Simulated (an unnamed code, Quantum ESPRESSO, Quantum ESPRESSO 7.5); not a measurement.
# antimonene, 1 layer: simulated STM images

Wanted: constant-height and constant-current maps of antimonene, 1 layer.

Main program and level: Quantum ESPRESSO 7.5; plane-wave DFT, LDA, GBRV ultrasoft pseudopotentials (geometry and cross-check by the unnamed code with PAW datasets; geometry under PBE).

Most raw output is cut from this account.

## Step 1: Set-up

The cell holds 2 atoms: 2 Sb. Its edges and angles: a = 4.120 Å, b = 4.120 Å, c = 17.650 Å, α = 90.0°, β = 90.0°, γ = 120.0°. It derives from Sb. Vacuum lies along c.

## Step 2: Geometry from the unnamed code

The geometry comes first, from a plane-wave PAW code, so that the later runs on this slab share one structure.

input.yaml

```yaml
crystal:
  lattice:
    - [4.12, 0.0, 0.0]
    - [-2.06, 3.5680246636, 0.0]
    - [0.0, 0.0, 17.65]
  atoms:
    - { symbol: Sb, position: [0.6666666667, 0.3333333333, 0.4532577904] }
    - { symbol: Sb, position: [0.3333333333, 0.6666666667, 0.5467422096] }
kpoints:
  mp_grid: { grid: [12, 12, 1] }
hamiltonian:
  xc: pbe
scf:
  occupations: { method: fermi_dirac, width: 0.05 }
  convergence: { dr2_threshold: 1.0e-08 }
relax:
  f_tol: 0.02
output:
  write_potential: true
  write_density: true
  volumetric_format: npy
```

Started as:

```
dft run input.yaml --threads 2 --pin off --max-ram 4096MiB --backend cpu --events-out ev --progress --plain --runs-dir out
```

Wall time 5.2 s (2 threads of Arm Neoverse V2, shared host); peak memory 0.47 GiB; 10 s of CPU time.

Relaxation path:

| step | energy less that of the first step (eV) | largest force component (eV/Å) |
| --- | --- | --- |
| 1 | 0.0000 | 0.1324 |
| 2 | 0.0032 | 0.2749 |
| 3 | -0.0010 | 0.0040 |

Relaxation step 2 was tried and not accepted.

The relaxed structure:

```xyz
2
Lattice="4.1200 0.0000 0.0000 -2.0600 3.5680 0.0000 0.0000 0.0000 17.6500" Properties=species:S:1:pos:R:3
Sb    2.0600    1.1893    8.0073
Sb    0.0000    2.3787    9.6427
```

This step gave:

* free energy: -12968.8231 eV
* Fermi energy: -0.9064 eV
* gap by band count: 1.303 eV
* symmetry operations: 12

## Step 3: Ground state

Both faces are alike, so no dipole correction is needed.

Level of this step: plane-wave DFT, LDA, GBRV ultrasoft pseudopotentials (Quantum ESPRESSO 7.5).

scf.in

```
&control
  prefix = 'scf'
  outdir = './out'
  pseudo_dir = './pseudo'
  calculation = 'scf'
  tprnfor = .true.
/
&system
  ibrav = 0
  nat = 2
  ntyp = 1
  ecutwfc = 40
  ecutrho = 200
  occupations = 'smearing'
  smearing = 'gaussian'
  degauss = 0.01
/
&electrons
  conv_thr = 1e-07
  mixing_beta = 0.4
  electron_maxstep = 120
  mixing_mode = 'local-TF'
/
ATOMIC_SPECIES
  Sb  121.7600  sb_lda_v1.4.uspp.F.UPF
CELL_PARAMETERS angstrom
  4.12000000000468 0.00000000000000 0.00000000000000
  -2.06000000000234 3.56802466359594 0.00000000000000
  0.00000000000000 0.00000000000000 17.65000000000000
ATOMIC_POSITIONS crystal
  Sb  0.666666666667 0.333333333333 0.453673291709
  Sb  0.333333333333 0.666666666667 0.546326708291
K_POINTS automatic
  12 12 1 0 0 0
```

Started as:

```
OMP_NUM_THREADS=1 mpirun -n 2 pw.x -nk 2 -in scf.in > scf.out
```

Numbers from this step:

```
free energy  : -5021.8433 eV
Fermi energy : -1.153 eV
```

## Step 4: Electrostatic potential

The electrostatic potential (plot_num = 11) is written and averaged over planes.

pot.in

```
&inputpp
  prefix = 'scf'
  outdir = './out'
  filplot = 'pot.dat'
  plot_num = 11
/
```

Started as:

```
OMP_NUM_THREADS=1 mpirun -n 2 pp.x -in pot.in > pot.out
```

This step gave:

| Property | Result |
| --- | --- |
| slope of the potential above | 1.24e-4 eV/Å |
| upper vacuum line continued to the top atoms, over the Fermi level | 4.481 eV |
| slope of the potential below | -9.73e-5 eV/Å |
| lower vacuum line continued to the bottom atoms, over the Fermi level | 4.481 eV |
| vacuum level at the upper face over a Fermi level inside the gap | 4.481 eV |
| vacuum level at the lower face over a Fermi level inside the gap | 4.481 eV |

Electrostatic potential energy of an electron; zero at the Fermi level, which the smearing puts inside the gap. Table of potential energy, planar mean by z:

| z (Å) | potential energy, planar mean (eV) |
| --- | --- |
| 0.0 | 4.48 |
| 0.5 | 4.48 |
| 1.0 | 4.48 |
| 1.5 | 4.48 |
| 2.0 | 4.48 |
| 2.5 | 4.48 |
| 3.0 | 4.48 |
| 3.5 | 4.48 |
| 4.0 | 4.48 |
| 4.5 | 4.48 |
| 5.0 | 4.46 |
| 5.5 | 4.42 |
| 6.0 | 4.25 |
| 6.5 | 3.64 |
| 7.0 | 1.41 |
| 7.5 | -5.34 |
| 8.0 | -10.1 |
| 8.5 | -7.28 |
| 9.0 | -5.99 |
| 9.5 | -9.98 |
| 10.0 | -7.45 |
| 10.5 | -0.109 |
| 11.0 | 3.24 |
| 11.5 | 4.14 |
| 12.0 | 4.39 |
| 12.5 | 4.46 |
| 13.0 | 4.47 |
| 13.5 | 4.48 |
| 14.0 | 4.48 |
| 14.5 | 4.48 |
| 15.0 | 4.48 |
| 15.5 | 4.48 |
| 16.0 | 4.48 |
| 16.5 | 4.48 |
| 17.0 | 4.48 |
| 17.5 | 4.48 |

The vacuum is flat to 0.1 meV/Å, so its level is well defined. Inside the slab the curve depends on the local part of the pseudopotentials; only the vacuum level has a meaning of its own.

## Step 5: Denser mesh at fixed density

An energy window needs more k-points and empty bands than the ground state, and tightly converged tails in the vacuum.

nscf.in is the input of step 3 with these lines changed:

```diff
@@ -1,7 +1,6 @@
 &control
-  prefix = 'scf'
+  prefix = 'nscf'
   outdir = './out'
   pseudo_dir = './pseudo'
-  calculation = 'scf'
-  tprnfor = .true.
+  calculation = 'nscf'
 /
@@ -16,5 +15,6 @@
   degauss = 0.01
+  nbnd = 22
 /
 &electrons
-  conv_thr = 1e-07
+  conv_thr = 1e-09
   mixing_beta = 0.4
@@ -22,2 +22,3 @@
   mixing_mode = 'local-TF'
+  diago_full_acc = .true.
 /
@@ -33,2 +34,2 @@
 K_POINTS automatic
-  12 12 1 0 0 0
+  18 18 1 0 0 0
```

Started as:

```
cp -r out/scf.save out/nscf.save
cp out/scf.xml out/nscf.xml
OMP_NUM_THREADS=1 mpirun -n 2 pw.x -nk 1 -in nscf.in > nscf.out
```

Numbers from this step:

* Fermi energy: -1.205 eV

## Step 6: States from -1 to 0 eV

plot_num = 10 sums |ψ|² between emin and emax. In the Tersoff-Hamann picture the current is taken as proportional to this sum, best at low bias; filled states show at negative sample bias.

ildos0.in

```
&inputpp
  prefix = 'nscf'
  outdir = './out'
  filplot = 'ildos0.dat'
  plot_num = 10
  emin = -2.2054
  emax = -1.2054
/
```

Started as:

```
OMP_NUM_THREADS=1 mpirun -n 2 pp.x -in ildos0.in > ildos0.out
```

Read from the output:

| Property | Result |
| --- | --- |
| corrugation, -1 to 0 eV, current set at 2.5 Å | 0.4387 Å |
| corrugation, -1 to 0 eV, current set at 3.5 Å | 0.1189 Å |
| decay constant κ of the states from -1 to 0 eV (the density falls as exp(−2κz)) | 1.210 Å⁻¹ |

Window -1 to 0 eV. Planar mean of the window's density against height over the top atom:

| height over the top atom (Å) | planar mean of the window's density (e/Å³) |
| --- | --- |
| 1.50 | 1.5e-4 |
| 1.70 | 7.9e-5 |
| 1.90 | 4.3e-5 |
| 2.10 | 2.4e-5 |
| 2.30 | 1.3e-5 |
| 2.50 | 7.8e-6 |
| 2.70 | 4.6e-6 |
| 2.90 | 2.8e-6 |
| 3.10 | 1.7e-6 |
| 3.30 | 1.0e-6 |
| 3.50 | 6.5e-7 |
| 3.70 | 4.1e-7 |
| 3.90 | 2.6e-7 |
| 4.10 | 1.6e-7 |
| 4.30 | 1.0e-7 |
| 4.50 | 6.2e-8 |
| 4.70 | 3.9e-8 |
| 4.90 | 2.5e-8 |

Density over a1 and a2. Window -1 to 0 eV about the Fermi level; constant height, 2.5 Å over the top atom.

Values in units of 1e-5 e/Å³, 12 rows by 16 columns, each cell a mean:
```
0.5 0.5 0.7 0.8 0.9 1.0 1.1 1.1 1.1 1.1 1.0 0.9 0.7 0.6 0.5 0.5
0.6 0.7 0.9 1.0 1.0 1.0 1.0 1.0 1.0 1.0 1.0 0.9 0.7 0.6 0.5 0.5
0.7 0.9 1.0 1.0 0.9 0.8 0.7 0.8 0.9 1.0 1.0 0.9 0.7 0.6 0.5 0.6
0.9 1.0 1.0 0.9 0.7 0.6 0.6 0.8 1.0 1.1 1.0 0.8 0.6 0.5 0.6 0.7
1.0 1.1 1.0 0.8 0.6 0.6 0.8 1.0 1.1 1.1 0.9 0.7 0.6 0.6 0.7 0.9
1.1 1.1 1.0 0.9 0.8 0.9 1.0 1.1 1.1 1.0 0.8 0.6 0.6 0.6 0.8 1.0
1.1 1.1 1.0 1.0 1.0 1.1 1.1 1.1 0.9 0.8 0.6 0.6 0.6 0.7 0.8 1.0
1.0 1.0 1.0 1.0 1.0 1.0 0.9 0.8 0.7 0.6 0.5 0.5 0.6 0.7 0.8 0.9
0.8 0.8 0.8 0.8 0.8 0.7 0.7 0.6 0.6 0.5 0.5 0.5 0.6 0.6 0.7 0.7
0.6 0.6 0.6 0.6 0.6 0.6 0.6 0.6 0.6 0.6 0.6 0.6 0.6 0.5 0.6 0.6
0.5 0.5 0.5 0.5 0.5 0.6 0.7 0.8 0.8 0.8 0.8 0.7 0.6 0.5 0.5 0.5
0.5 0.5 0.5 0.6 0.7 0.8 0.9 1.0 1.0 1.0 0.9 0.8 0.7 0.6 0.5 0.5
```
Columns: a1 from 0 to 0.972; rows upwards: a2 from 0 to 0.972.

Tip height over the top atom over a1 and a2. Window -1 to 0 eV about the Fermi level; constant current, set by the mean density at 2.5 Å.

Values in Å, 12 rows by 16 columns, each cell a mean:
```
2.24 2.33 2.42 2.50 2.56 2.59 2.61 2.62 2.62 2.61 2.58 2.54 2.47 2.38 2.28 2.22
2.35 2.46 2.53 2.58 2.60 2.59 2.59 2.59 2.59 2.60 2.59 2.55 2.48 2.38 2.28 2.26
2.47 2.55 2.59 2.59 2.55 2.50 2.48 2.51 2.56 2.59 2.59 2.54 2.45 2.34 2.29 2.35
2.55 2.60 2.60 2.55 2.45 2.35 2.39 2.50 2.58 2.60 2.58 2.52 2.41 2.32 2.35 2.46
2.60 2.61 2.58 2.51 2.41 2.39 2.48 2.57 2.61 2.61 2.56 2.47 2.37 2.35 2.44 2.54
2.62 2.62 2.59 2.54 2.51 2.54 2.59 2.62 2.62 2.57 2.50 2.40 2.35 2.41 2.51 2.58
2.61 2.61 2.60 2.59 2.59 2.60 2.61 2.60 2.56 2.50 2.41 2.34 2.36 2.45 2.53 2.59
2.58 2.59 2.59 2.59 2.59 2.58 2.56 2.52 2.46 2.38 2.32 2.31 2.36 2.44 2.51 2.55
2.51 2.53 2.53 2.52 2.50 2.47 2.43 2.39 2.35 2.33 2.32 2.32 2.35 2.39 2.44 2.48
2.41 2.42 2.42 2.39 2.36 2.34 2.35 2.37 2.40 2.41 2.41 2.39 2.35 2.33 2.35 2.38
2.29 2.29 2.28 2.28 2.32 2.37 2.44 2.49 2.52 2.52 2.50 2.45 2.39 2.32 2.28 2.27
2.20 2.23 2.29 2.36 2.44 2.51 2.56 2.59 2.60 2.59 2.56 2.51 2.43 2.35 2.27 2.22
```
Columns: a1 from 0 to 0.972; rows upwards: a2 from 0 to 0.972.

Density over a1 and a2. Window -1 to 0 eV about the Fermi level; constant height, 3.5 Å over the top atom.

Ten even steps from '0' (5.69 × 1e-7 e/Å³) to '9' (7.37 × 1e-7 e/Å³), each cell a mean:
```
001231345567787788787786755443121200
121234557677789788797777775433211110
123345577678777787688777765533221010
233566777676666567677767755443121012
345668676676445545666767775432113122
547767676555533555677776764424121234
667778665543333555678777755422122334
778787754433333557687787743322222446
768968655443445577697775643322343556
878878654555457788788865434333434667
978767666566677688888755342323345787
878988676677789888875653432344455677
878778677677787886765542322334555777
777767667677786665543331222333455566
667767677676655543343332423334334556
546665556555533443341331331333443444
443444443422523342342332333232332424
223332322422232233343443443322222242
122131211121223433455554334322122112
121201013112523555665755543432113010
101101111423545676878765644324121010
300101222455676888887877755432121010
```
Columns: a1 from 0 to 0.972; rows upwards: a2 from 0 to 0.972.

Tip height over the top atom over a1 and a2. Window -1 to 0 eV about the Fermi level; constant current, set by the mean density at 3.5 Å.

Ten even steps from '_' (3.44 Å) to '@' (3.55 Å), each cell a mean:
```
____....--::--==++++**####%%##%%%%%%%%@@####%%####**++====--::::..::____
__::....--==++++****######%%@@##%%%%##@@####%%######**++==--::....______
..::--====++**%%##**############%%##**%%########%%**++++==--::::..__....
::====++**########**##********++********####**##%%****++==--::::::__::::
--==++**##%%**##********++++++++++********##**####****==----..__--__..::
++++%%######**##**++++++++----++++++**############**++++::==..::::::====
****%%####%%****++**==::------++++****######%%####++++==::::....::----++
####%%##%%####++++==----------++++****%%##%%%%####====--------::::====**
%%##%%@@**##**++++====--++==**++######@@####%%++**====----::--==--++++**
%%%%%%%%##%%**++++**++++++****##%%%%%%@@##%%****==--==--==--==--++****%%
@@%%%%##**##******++******######%%%%@@%%%%##++++--==--::::----==++**%%##
%%%%%%@@%%##**##****######%%@@%%%%%%%%##++**++====------======**++**####
%%##%%######**####**######%%##%%%%####**++++==----::::::--==++**++####%%
####%%############**######%%******++++====----::::::::----====++++++****
##**%%**##%%##%%######******++++====--++------..++::--::====--====++++**
++==******++**++**++++++++----====----==::----..----::------====--====++
======++==++========--::++::----==::::==--::----------::--------::==::==
------::--------..==::::::--::--==----========--======----::--::::::==::
..::....--..::::__::::..::::--========++++**++==----==--::::..::::__..::
__::....__....::::..::::++::--++++++****++##++**++==--==--::....--__....
__________..::....++::--++==++**####%%##%%##**++**==++==::==..::::__..__
--________..::::::++++++**####%%%%%%@@%%##%%%%####++++++--::::::..______
```
Columns: a1 from 0 to 0.972; rows upwards: a2 from 0 to 0.972.

Density of the states in the window in the ca plane at fractional y = 0.333, with atoms of Sb within 0.2 Å of it.

Values in units of 1e-3 Å⁻³, 6 rows by 16 columns, each cell a mean:
```
0.0 0.0 0.0 0.0 0.0 0.1 2.0 6.2 4.5 1.0 0.1 0.0 0.0 0.0 0.0 0.0
0.0 0.0 0.0 0.0 0.0 0.0 0.6 5.9 1.5 0.2 0.0 0.0 0.0 0.0 0.0 0.0
0.0 0.0 0.0 0.0 0.0 0.1 1.2 4.8 2.5 0.4 0.0 0.0 0.0 0.0 0.0 0.0
0.0 0.0 0.0 0.0 0.0 0.1 1.7 6.0 4.9 1.3 0.1 0.0 0.0 0.0 0.0 0.0
0.0 0.0 0.0 0.0 0.0 0.0 0.3 1.8 4.1 2.0 0.1 0.0 0.0 0.0 0.0 0.0
0.0 0.0 0.0 0.0 0.0 0.0 0.6 2.8 4.5 1.9 0.1 0.0 0.0 0.0 0.0 0.0
```
Columns run along c (17.6 Å), rows up along a (4.1 Å). Atoms in or near the plane, at fractional coordinates: Sb at (0.45, 0.67).

(Part 1 of 2 ends here.)

[Logs are printed without paths, hosts, clocks, repeated set-up lines and the standing remarks that a program may print on its own settings, such as how far it seeks lower states.]

[Hosts, paths, dates, database ids (printed as entryN), source tags and the programs' standing remarks are cut or masked in the printed files.]

[Maps of the electrostatic potential energy from the unnamed code leave out the sawtooth potential of an applied field or a dipole correction, so their vacuum need not be flat; planar profiles and work functions include it.]
